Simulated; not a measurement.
**The perfect armchair BP nanoribbon (N = 3, F edges)**

Wanted: the relaxed geometry and the bands of the armchair BP nanoribbon (N = 3, F edges).

Main program and level: unnamed code; DFT PBE, plane waves, PAW; relaxation of a wire's period, in the first sound run; inputs show where later runs differ.

## 1. Starting point

The cell holds 10 atoms: 3 B, 3 P and 4 F. Its edges and angles: a = 13.062 Å, b = 7.000 Å, c = 5.580 Å, α = 90.0°, β = 90.0°, γ = 90.0°. Vacuum lies along a and b. The structure's axis is c.

## 2. Relaxing the period

Band widths follow the bond lengths, so the wire is relaxed first. The atoms and the third cell vector are free; the box across stays fixed as vacuum. A Fermi-Dirac smearing is set since the result may be a metal. The pressure printed is a third of the stress's trace over the whole box, vacuum included; only the stress along the axis is relaxed.

input.yaml reads:

```yaml
crystal:
  lattice:
    - [13.062, 0.0, 0.0]
    - [0.0, 7.0, 0.0]
    - [0.0, 0.0, 5.58]
  atoms:
    - { symbol: B, position: [0.376686699, 0.5, 0.0] }
    - { symbol: B, position: [0.623326915, 0.5, 0.0] }
    - { symbol: P, position: [0.376686699, 0.5, 0.333333333] }
    - { symbol: P, position: [0.623326915, 0.5, 0.333333333] }
    - { symbol: F, position: [0.26795284, 0.5, 0.480286738] }
    - { symbol: F, position: [0.732060774, 0.5, 0.480286738] }
    - { symbol: B, position: [0.500006807, 0.5, 0.5] }
    - { symbol: P, position: [0.500006807, 0.5, 0.833333333] }
    - { symbol: F, position: [0.283202101, 0.5, 0.873655914] }
    - { symbol: F, position: [0.716811513, 0.5, 0.873655914] }
kpoints:
  mp_grid: { grid: [1, 1, 15] }
scf:
  occupations: { method: fermi_dirac, width: 0.05 }
hamiltonian:
  xc: pbe
relax:
  cell: { fix: [a, b, alpha, beta, gamma] }
  max_steps: 60
```

The run is started by

```bash
$ dft run input.yaml --threads 8 --pin off --max-ram 16384MiB --backend cpu --events-out ev --progress --plain --runs-dir out
```

Numbers of over 12 decimals in the logs are rounded to 6 here.

Output:

```text
Engine: dft, x86_64-unknown-linux-gnu
Pseudopotentials: kind: paw
Pseudopotential: B, paw, valence charge 3, recommended cutoff 420 eV (normal), B.paw
Pseudopotential: P, paw, valence charge 5, recommended cutoff 420 eV (normal), P.paw
Pseudopotential: F, paw, valence charge 7, recommended cutoff 420 eV (normal), F.paw
Functional definition: PBE
  parameter kappa = 0.804
  parameter beta = 0.066725
  exchange = pbe_x(kappa = kappa, mu = beta*pi^2/3)
  correlation = pbe_c(beta = beta)
Crystal: 10 atoms, lattice volume = 510.202 Å³
Basis set: ecut = 420 eV, 9963 PW (Γ), exchange–correlation on 180×96×80 points (8 copies of the dense FFT grid, shifted against one another)
Bands: 36, of which v1, the nominal top of the filled ones, is band 26 counted from 1 (25 counted from 0)
Symmetry: 4 space group operations
Space group: Pmm2 (ITA 25), of the structure as read, at distance tolerance 8.0e-5 Å
k-points: 8 of 15 (time reversal used)
Non-local potential: B, projectors of the file, l = 0: 2, l = 1: 2, l = 2: 1
Non-local potential: P, projectors of the file, l = 0: 2, l = 1: 2, l = 2: 2
Non-local potential: F, projectors of the file, l = 0: 2, l = 1: 2, l = 2: 1
PAW form: soft (Blöchl's): semilocal exchange-correlation on the pseudo side does not see the compensation charge
PAW one-centre angular grid: B, 110 points (default); XC on 64 Gauss nodes
PAW one-centre angular grid: P, 110 points (default); XC on 64 Gauss nodes
PAW one-centre angular grid: F, 110 points (default); XC on 64 Gauss nodes
Initial density: superposition of atomic densities (neutral atoms: chi_scale 0, normalization atom), corrected by the library's trained network
Initial wavefunctions: pseudopotential atomic-orbital guess
Functional: x = pbe(κ = 0.804, μ = 0.219515), c = pbe(β = 0.066725)
SCF iter   1: F=—  HF=-5967.138146 eV  |F-HF|=—  |Δ(HF+E_count)|=         —  Δρ=4.30e-3  dr2=7.67e-2  ethr=1.77e-3  ⟨swp⟩=8.2  Hψ=1573  notcnv=0  defer=3
preconditioner: auto → Resta (q_TF=auto, 1.865 Å⁻¹)  ε∞=2.2  [insulator: Δε(μ)=1.316 eV  Ē_g=10.082 eV  σ=0.050 eV  W_gap=1.00  n_scr=60 (ndim 8)  ℏωp=10.9 eV  f_vac=0.654  D(μ)=0.00/eV (n_scr^D=0)  ε∞_Penn≈2.2  vacuum switching on, ρ_ref=7.4e-3 e/Å³]
SCF iter   2: F=—  HF=-5967.126614 eV  |F-HF|=—  |Δ(HF+E_count)|=   1.15e-2  Δρ=2.02e-3  dr2=1.32e-2  ethr=1.48e-4  ⟨swp⟩=3.0  Hψ=577  notcnv=0  defer=22
SCF iter   3: F=—  HF=-5967.126575 eV  |F-HF|=—  |Δ(HF+E_count)|=   3.90e-5  Δρ=9.38e-4  dr2=3.49e-3  ethr=2.54e-5  ⟨swp⟩=2.0  Hψ=487  notcnv=0  defer=22
SCF iter   4: F=—  HF=-5967.127134 eV  |F-HF|=—  |Δ(HF+E_count)|=   5.60e-4  Δρ=2.86e-4  dr2=4.04e-4  ethr=6.71e-6  ⟨swp⟩=2.0  Hψ=469  notcnv=0  defer=22
SCF iter   5: F=—  HF=-5967.127126 eV  |F-HF|=—  |Δ(HF+E_count)|=   7.95e-6  Δρ=6.81e-5  dr2=1.71e-5  ethr=7.77e-7  ⟨swp⟩=2.1  Hψ=459  notcnv=0  defer=22
SCF iter   6: F=—  HF=-5967.126826 eV  |F-HF|=—  |Δ(HF+E_count)|=   3.00e-4  Δρ=3.04e-5  dr2=4.15e-6  ethr=3.28e-8  ⟨swp⟩=2.6  Hψ=512  notcnv=0  defer=22
SCF iter   7: F=—  HF=-5967.126828 eV  |F-HF|=—  |Δ(HF+E_count)|=   1.76e-6  Δρ=8.44e-6  dr2=2.51e-7  ethr=7.98e-9  ⟨swp⟩=2.2  Hψ=455  notcnv=0  defer=22
SCF iter   8: F=-5967.126828 eV  HF=-5967.126828 eV  |F-HF|=1.15e-8  |Δ(HF+E_count)|=   1.42e-7  Δρ=3.74e-6  dr2=5.17e-8  ethr=1.92e-10  ⟨swp⟩=6.0  Hψ=1072  notcnv=0
SCF 1 converged in 8 iterations: F = -5967.126828 eV  dr2 = 5.17e-8
  greatest PAW one-centre occupation: 0.935 electrons in one spin orbital (limit 2), on the F atom at site 5 (counted from 0), in its partial waves of l = 0
relax step   1: F+E_penalty+E_count = -5967.12682782 eV  Δ(F+E_penalty+E_count) = +0.000e0 eV  max|allowed force component| = 2.511e0 eV/Å  Δτ_max = 0.0000 Å  P = -0.815 GPa  Ω = 510.202 Å³  fix = [a, b, alpha, beta, gamma]  reactions: a -3.436, b +0.185 GPa  (8 SCF iters, dr2 threshold 1.00e-7 eV, accepted)
Crystal: 10 atoms, lattice volume = 523.280 Å³
Basis set: ecut = 420 eV, 10239 PW (Γ), exchange–correlation on 180×96×80 points (8 copies of the dense FFT grid, shifted against one another)
Initial density: handed on by an earlier stage of this run
Initial wavefunctions: those handed on with the density
iter 1 solved again at ethr=5.99e-4 eV; its pass at ethr=3.10e-3 eV (dr2=3.12e-1 eV) is discarded
SCF iter   1: F=—  HF=-5967.871015 eV  |F-HF|=—  |Δ(HF+E_count)|=         —  Δρ=1.64e-2  dr2=3.13e-1  ethr=5.99e-4  ⟨swp⟩=2.4  Hψ=1719  notcnv=0
preconditioner: auto → Resta (q_TF=auto, 1.857 Å⁻¹)  ε∞=2.1  [insulator: Δε(μ)=1.358 eV  Ē_g=10.332 eV  σ=0.050 eV  W_gap=1.00  n_scr=56 (ndim 8)  ℏωp=10.8 eV  f_vac=0.659  D(μ)=0.00/eV (n_scr^D=0)  ε∞_Penn≈2.1  vacuum switching on, ρ_ref=7.7e-3 e/Å³]
SCF iter   2: F=—  HF=-5967.836043 eV  |F-HF|=—  |Δ(HF+E_count)|=   3.50e-2  Δρ=7.66e-3  dr2=6.95e-2  ethr=5.99e-4  ⟨swp⟩=3.0  Hψ=596  notcnv=0
SCF iter   3: F=—  HF=-5967.840026 eV  |F-HF|=—  |Δ(HF+E_count)|=   3.98e-3  Δρ=3.12e-3  dr2=1.80e-2  ethr=1.34e-4  ⟨swp⟩=2.4  Hψ=573  notcnv=0  defer=24
SCF iter   4: F=—  HF=-5967.838785 eV  |F-HF|=—  |Δ(HF+E_count)|=   1.24e-3  Δρ=5.06e-4  dr2=5.14e-4  ethr=3.46e-5  ⟨swp⟩=2.1  Hψ=509  notcnv=0  defer=24
SCF iter   5: F=—  HF=-5967.838562 eV  |F-HF|=—  |Δ(HF+E_count)|=   2.24e-4  Δρ=1.65e-4  dr2=1.12e-4  ethr=9.89e-7  ⟨swp⟩=2.0  Hψ=434  notcnv=0  defer=24
SCF iter   6: F=—  HF=-5967.838540 eV  |F-HF|=—  |Δ(HF+E_count)|=   2.15e-5  Δρ=4.36e-5  dr2=5.10e-6  ethr=2.16e-7  ⟨swp⟩=2.0  Hψ=440  notcnv=0  defer=24
SCF iter   7: F=—  HF=-5967.838542 eV  |F-HF|=—  |Δ(HF+E_count)|=   1.58e-6  Δρ=1.76e-5  dr2=1.05e-6  ethr=1.92e-9  ⟨swp⟩=6.0  Hψ=1099  notcnv=0
SCF iter   8: F=-5967.838542 eV  HF=-5967.838542 eV  |F-HF|=6.18e-9  |Δ(HF+E_count)|=   2.18e-7  Δρ=3.25e-6  dr2=5.31e-8  ethr=1.92e-9  ⟨swp⟩=5.0  Hψ=920  notcnv=0
SCF 2 converged in 8 iterations: F = -5967.838542 eV  dr2 = 5.31e-8
  greatest PAW one-centre occupation: 0.934 electrons in one spin orbital (limit 2), on the F atom at site 5 (counted from 0), in its partial waves of l = 0
relax step   2: F+E_penalty+E_count = -5967.83854200 eV  Δ(F+E_penalty+E_count) = -7.117e-1 eV  max|allowed force component| = 1.344e0 eV/Å  Δτ_max = 0.1445 Å  P = -0.531 GPa  Ω = 523.280 Å³  energy of the carried Pulay correction = -8.979e-3 eV  fix = [a, b, alpha, beta, gamma]  reactions: a -1.520, b +0.154 GPa  (8 SCF iters, dr2 threshold 1.00e-6 eV, accepted)
Crystal: 10 atoms, lattice volume = 525.443 Å³
Basis set: ecut = 420 eV, 10279 PW (Γ), exchange–correlation on 180×96×80 points (8 copies of the dense FFT grid, shifted against one another)
iter 1 solved again at ethr=1.19e-4 eV; its pass at ethr=3.10e-3 eV (dr2=6.21e-2 eV) is discarded
[...]
SCF iter   5: F=—  HF=-5967.953134 eV  |F-HF|=—  |Δ(HF+E_count)|=   2.71e-4  Δρ=5.60e-5  dr2=1.67e-5  ethr=2.57e-7  ⟨swp⟩=2.1  Hψ=455  notcnv=0
SCF iter   6: F=-5967.953132 eV  HF=-5967.953132 eV  |F-HF|=1.10e-7  |Δ(HF+E_count)|=   1.89e-6  Δρ=1.44e-5  dr2=7.23e-7  ethr=1.92e-9  ⟨swp⟩=4.8  Hψ=1320  notcnv=0
SCF 3 converged in 6 iterations: F = -5967.953132 eV  dr2 = 7.23e-7
relax step   3: F+E_penalty+E_count = -5967.95313202 eV  Δ(F+E_penalty+E_count) = -1.146e-1 eV  max|allowed force component| = 3.513e-1 eV/Å  Δτ_max = 0.0561 Å  P = +0.045 GPa  Ω = 525.443 Å³  energy of the carried Pulay correction = -1.044e-2 eV  fix = [a, b, alpha, beta, gamma]  reactions: a -0.072, b +0.150 GPa  (6 SCF iters, dr2 threshold 1.00e-6 eV, accepted)
[...]
relax step   4: F+E_penalty+E_count = -5967.95947480 eV  Δ(F+E_penalty+E_count) = -6.343e-3 eV  max|allowed force component| = 1.777e-1 eV/Å  Δτ_max = 0.0516 Å  P = +0.001 GPa  Ω = 525.440 Å³  energy of the carried Pulay correction = -1.044e-2 eV  fix = [a, b, alpha, beta, gamma]  reactions: a -0.300, b +0.151 GPa  (6 SCF iters, dr2 threshold 1.00e-6 eV, accepted)
[...]
relax step   5: F+E_penalty+E_count = -5967.96606581 eV  Δ(F+E_penalty+E_count) = -6.591e-3 eV  max|allowed force component| = 1.415e-2 eV/Å  Δτ_max = 0.0299 Å  P = +0.053 GPa  Ω = 526.911 Å³  energy of the carried Pulay correction = -1.143e-2 eV  fix = [a, b, alpha, beta, gamma]  reactions: a -0.003, b +0.147 GPa  (5 SCF iters, dr2 threshold 1.00e-6 eV, accepted)
[...]
relax step   6: F+E_penalty+E_count = -5967.96603543 eV  Δ(F+E_penalty+E_count) = +3.038e-5 eV  max|allowed force component| = 2.865e-3 eV/Å  Δτ_max = 0.0011 Å  P = +0.047 GPa  Ω = 526.997 Å³  energy of the carried Pulay correction = -1.149e-2 eV  fix = [a, b, alpha, beta, gamma]  reactions: a -0.008, b +0.146 GPa  (5 SCF iters, dr2 threshold 1.25e-8 eV, accepted)
[...]
relax step   7: F+E_penalty+E_count = -5967.98380193 eV  Δ(F+E_penalty+E_count) = -1.777e-2 eV  max|allowed force component| = 2.774e-3 eV/Å  Δτ_max = 0.0000 Å  P = +0.107 GPa  Ω = 526.997 Å³  fix = [a, b, alpha, beta, gamma]  reactions: a +0.008, b +0.188 GPa  stress off target by 1.26e-1 GPa on what of the cell is left free  SCF on the basis re-selected at this cell (its energy is not comparable with the rows above)  (7 SCF iters)
[...]
relax step   8: F+E_penalty+E_count = -5967.98344466 eV  Δ(F+E_penalty+E_count) = +3.573e-4 eV  max|allowed force component| = 1.159e-2 eV/Å  Δτ_max = 0.0029 Å  P = +0.069 GPa  Ω = 528.088 Å³  energy of the carried Pulay correction = -7.734e-4 eV  fix = [a, b, alpha, beta, gamma]  reactions: a +0.016, b +0.188 GPa  (6 SCF iters, dr2 threshold 3.96e-8 eV, accepted)
[...]
relax step   9: F+E_penalty+E_count = -5967.98343896 eV  Δ(F+E_penalty+E_count) = +5.704e-6 eV  max|allowed force component| = 2.317e-3 eV/Å  Δτ_max = 0.0011 Å  P = +0.064 GPa  Ω = 528.113 Å³  energy of the carried Pulay correction = -7.915e-4 eV  fix = [a, b, alpha, beta, gamma]  reactions: a +0.003, b +0.188 GPa  (5 SCF iters, dr2 threshold 8.39e-9 eV, accepted)
iter 1 solved again at ethr=3.15e-7 eV; its pass at ethr=3.10e-3 eV (dr2=1.64e-4 eV) is discarded
SCF iter   1: F=—  HF=-5967.984232 eV  |F-HF|=—  |Δ(HF+E_count)|=         —  Δρ=1.48e-5  dr2=8.86e-8  ethr=3.15e-7  ⟨swp⟩=4.8  Hψ=2695  notcnv=0
eigensolver tolerance schedule: the retry pair's looser diagonalisation over-reported the residual by 1848.01 of it (diagonalisation noise at 0.23 of the residual, at the tolerance the schedule requests for it); recorded, not acted on — ethr = c·dr2/N_el stays at c = 1.0e-1
SCF iter   2: F=—  HF=-5967.984089 eV  |F-HF|=—  |Δ(HF+E_count)|=   1.44e-4  Δρ=7.13e-6  dr2=3.19e-8  ethr=1.70e-10  ⟨swp⟩=3.0  Hψ=632  notcnv=0
SCF iter   3: F=—  HF=-5967.984134 eV  |F-HF|=—  |Δ(HF+E_count)|=   4.52e-5  Δρ=3.35e-6  dr2=5.55e-9  ethr=6.14e-11  ⟨swp⟩=2.0  Hψ=453  notcnv=0
SCF iter   4: F=—  HF=-5967.984152 eV  |F-HF|=—  |Δ(HF+E_count)|=   1.81e-5  Δρ=3.60e-7  dr2=2.36e-10  ethr=1.07e-11  ⟨swp⟩=2.0  Hψ=496  notcnv=0
SCF iter   5: F=-5967.984152 eV  HF=-5967.984152 eV  |F-HF|=3.01e-9  |Δ(HF+E_count)|=   5.28e-7  Δρ=8.97e-8  dr2=3.96e-11  ethr=1.00e-12  ⟨swp⟩=6.0  Hψ=1115  notcnv=0
SCF 10 converged in 5 iterations: F = -5967.984152 eV  dr2 = 3.96e-11
relax step  10: F+E_penalty+E_count = -5967.98415240 eV  Δ(F+E_penalty+E_count) = -7.134e-4 eV  max|allowed force component| = 2.381e-3 eV/Å  Δτ_max = 0.0000 Å  P = +0.065 GPa  Ω = 528.113 Å³  fix = [a, b, alpha, beta, gamma]  reactions: a +0.003, b +0.188 GPa  stress off target by 4.15e-3 GPa on what of the cell is left free  SCF on the basis re-selected at this cell (its energy is not comparable with the rows above)  (5 SCF iters)
basis re-selected at this cell: Δ(F+E_penalty+E_count) = -7.134e-4 eV, ΔP = +0.001 GPa vs the last step (what re-selecting the basis moved, of the pressure what is left beyond the Pulay correction that the steps carried, after the strain that the cell walked since its last selection, with what the two solves' SCF thresholds leave and, on support functions, any second-order correction that the steps lacked; it is no m [...]
SCF converged after 5 iterations
Free energy (F): -5967.984152 eV
Harris-Foulkes:  -5967.984152 eV  (|F-HF|=3.01e-9)
Internal energy: -5967.984152 eV  (E = F + TS)
E sigma→0 (E₀):  -5967.984152 eV
Entropy (-TS):   -0.000000 eV (-0.000 meV/atom)
Fermi energy:    -2.339883 eV
--- Per-component energies (eV) ---
  E_band       = -632.743893
  E_kinetic    = 1180.408329
  E_local      = -8068.266260  (includes V_loc(G=0)·N_el)
  E_nonlocal   = 428.981488
  E_hartree    = 3409.568141
  E_xc         = -594.727402
  E_vxc        = -698.252066  (∫ρ·V_xc dr)
  E_paw        = -2745.826735  (= ΣΔE_a)
  E_vpaw       = -294.760199  (= ΣTr[D̂ρ^β])
  E_aug_tail   = 0.008242  (compensation charges beyond the density's cutoff)
  E_ewald      = 421.870045
  E_smearing   = -0.000000  (= −TS)
  E_closure    = -0.000000  (closes the sum)
  Σ components = -5967.984152   (vs F -5967.984152, Δ=0.00e0)
--- Forces (eV/Å), atoms counted from 1 ---
  atom   1  B     -0.00111246     0.00000000     0.00064326
  atom   2  B      0.00111246     0.00000000     0.00064326
  atom   3  P      0.00238095     0.00000000     0.00085125
  atom   4  P     -0.00238095     0.00000000     0.00085125
  atom   5  F     -0.00026305     0.00000000     0.00020366
  atom   6  F      0.00026305     0.00000000     0.00020366
  atom   7  B      0.00000000     0.00000000    -0.00089464
  atom   8  P      0.00000000     0.00000000    -0.00025602
  atom   9  F     -0.00036180     0.00000000    -0.00113988
  atom  10  F      0.00036180     0.00000000    -0.00113988
  max |Σ_I F_I| component: 3.41e-5 eV/Å
--- Stress (GPa, compression-positive) ---
        0.003047       0.000000       0.000000
        0.000000       0.187716       0.000000
        0.000000       0.000000       0.004149
  P = ⅓ Tr σ = 0.0650 GPa (0.650 kbar)
--- Relaxed structure (8 steps of the walk, 8 accepted, 2 SCFs on fresh bases) ---
  F+E_penalty+E_count = -5967.98415240 eV   max|allowed force component| = 2.381e-3 eV/Å   (the final SCF, on the basis selected at the relaxed cell)
  cell:  # Å, volume = 528.1130 Å³
    - [13.062, 0.0, 0.0]
    - [0.0, 7.0, 0.0]
    - [0.0, 0.0, 5.775893]
  atoms:
    - { symbol: B, position: [0.376585, 0.5, 0.00429022] }
    - { symbol: B, position: [0.623429, 0.5, 0.00429022] }
    - { symbol: P, position: [0.386228, 0.5, 0.323536] }
    - { symbol: P, position: [0.613786, 0.5, 0.323536] }
    - { symbol: F, position: [0.277169, 0.5, 0.446472] }
    - { symbol: F, position: [0.722845, 0.5, 0.446472] }
    - { symbol: B, position: [0.500006807, 0.5, 0.509849] }
    - { symbol: P, position: [0.500006807, 0.5, 0.836911] }
    - { symbol: F, position: [0.283718, 0.5, 0.906264] }
    - { symbol: F, position: [0.716296, 0.5, 0.906264] }
```

Elapsed: 22 s, on 8 threads of AMD EPYC 7R43, shared host; peak memory 1.1 GiB; 2.4 min of CPU time.

Relaxation path:

| step | energy less that of the first step (eV) | largest force component (eV/Å) | pressure (GPa) | volume (Å³) |
| --- | --- | --- | --- | --- |
| 1 | 0.0000 | 2.5110 | -0.82 | 510.20 |
| 2 | -0.7117 | 1.3443 | -0.53 | 523.28 |
| 3 | -0.8263 | 0.3513 | 0.04 | 525.44 |
| 4 | -0.8326 | 0.1777 | 0.00 | 525.44 |
| 5 | -0.8392 | 0.0141 | 0.05 | 526.91 |
| 6 | -0.8392 | 0.0029 | 0.05 | 527.00 |
| 7* | -0.8570 | 0.0028 | 0.11 | 527.00 |
| 8 | -0.8566 | 0.0116 | 0.07 | 528.09 |
| 9 | -0.8566 | 0.0023 | 0.06 | 528.11 |
| 10* | -0.8573 | 0.0024 | 0.06 | 528.11 |

Relaxation steps marked * repeat the geometry before them on a plane-wave basis chosen anew for their cell, so energy and pressure can jump there.

The run keeps the 4 symmetry operations that it works with, so distortions that break them were not tested.

| cell as run | before | after | change |
| --- | --- | --- | --- |
| c (Å) | 5.580 | 5.776 | +3.5 % |

The atoms that moved most (Å, along periodic axes as changes of fractional coordinates times the final cell, across vacuum about the mean position):

| atom | dx | dy | dz | length |
| --- | --- | --- | --- | --- |
| F5 | 0.120 | 0.000 | -0.195 | 0.229 |
| F6 | -0.120 | 0.000 | -0.195 | 0.229 |
| F9 | 0.007 | 0.000 | 0.188 | 0.188 |
| F10 | -0.007 | 0.000 | 0.188 | 0.188 |
| P4 | -0.125 | 0.000 | -0.057 | 0.137 |
| P3 | 0.125 | 0.000 | -0.057 | 0.137 |
| B7 | 0.000 | 0.000 | 0.057 | 0.057 |
| B1 | -0.001 | 0.000 | 0.025 | 0.025 |

Numbers from this step:

```
cell length along the wire : 5.776 Å
```

The cell's length comes to 5.776 Å with spin left out.

[end of part 1 of 3]

[Logs are printed without paths, hosts, clocks, repeated set-up lines and the standing remarks that a program may print on its own settings, such as how far it seeks lower states.]

[Hosts, paths, dates, database ids (printed as entryN), source tags and the programs' standing remarks are cut or masked in the printed files.]
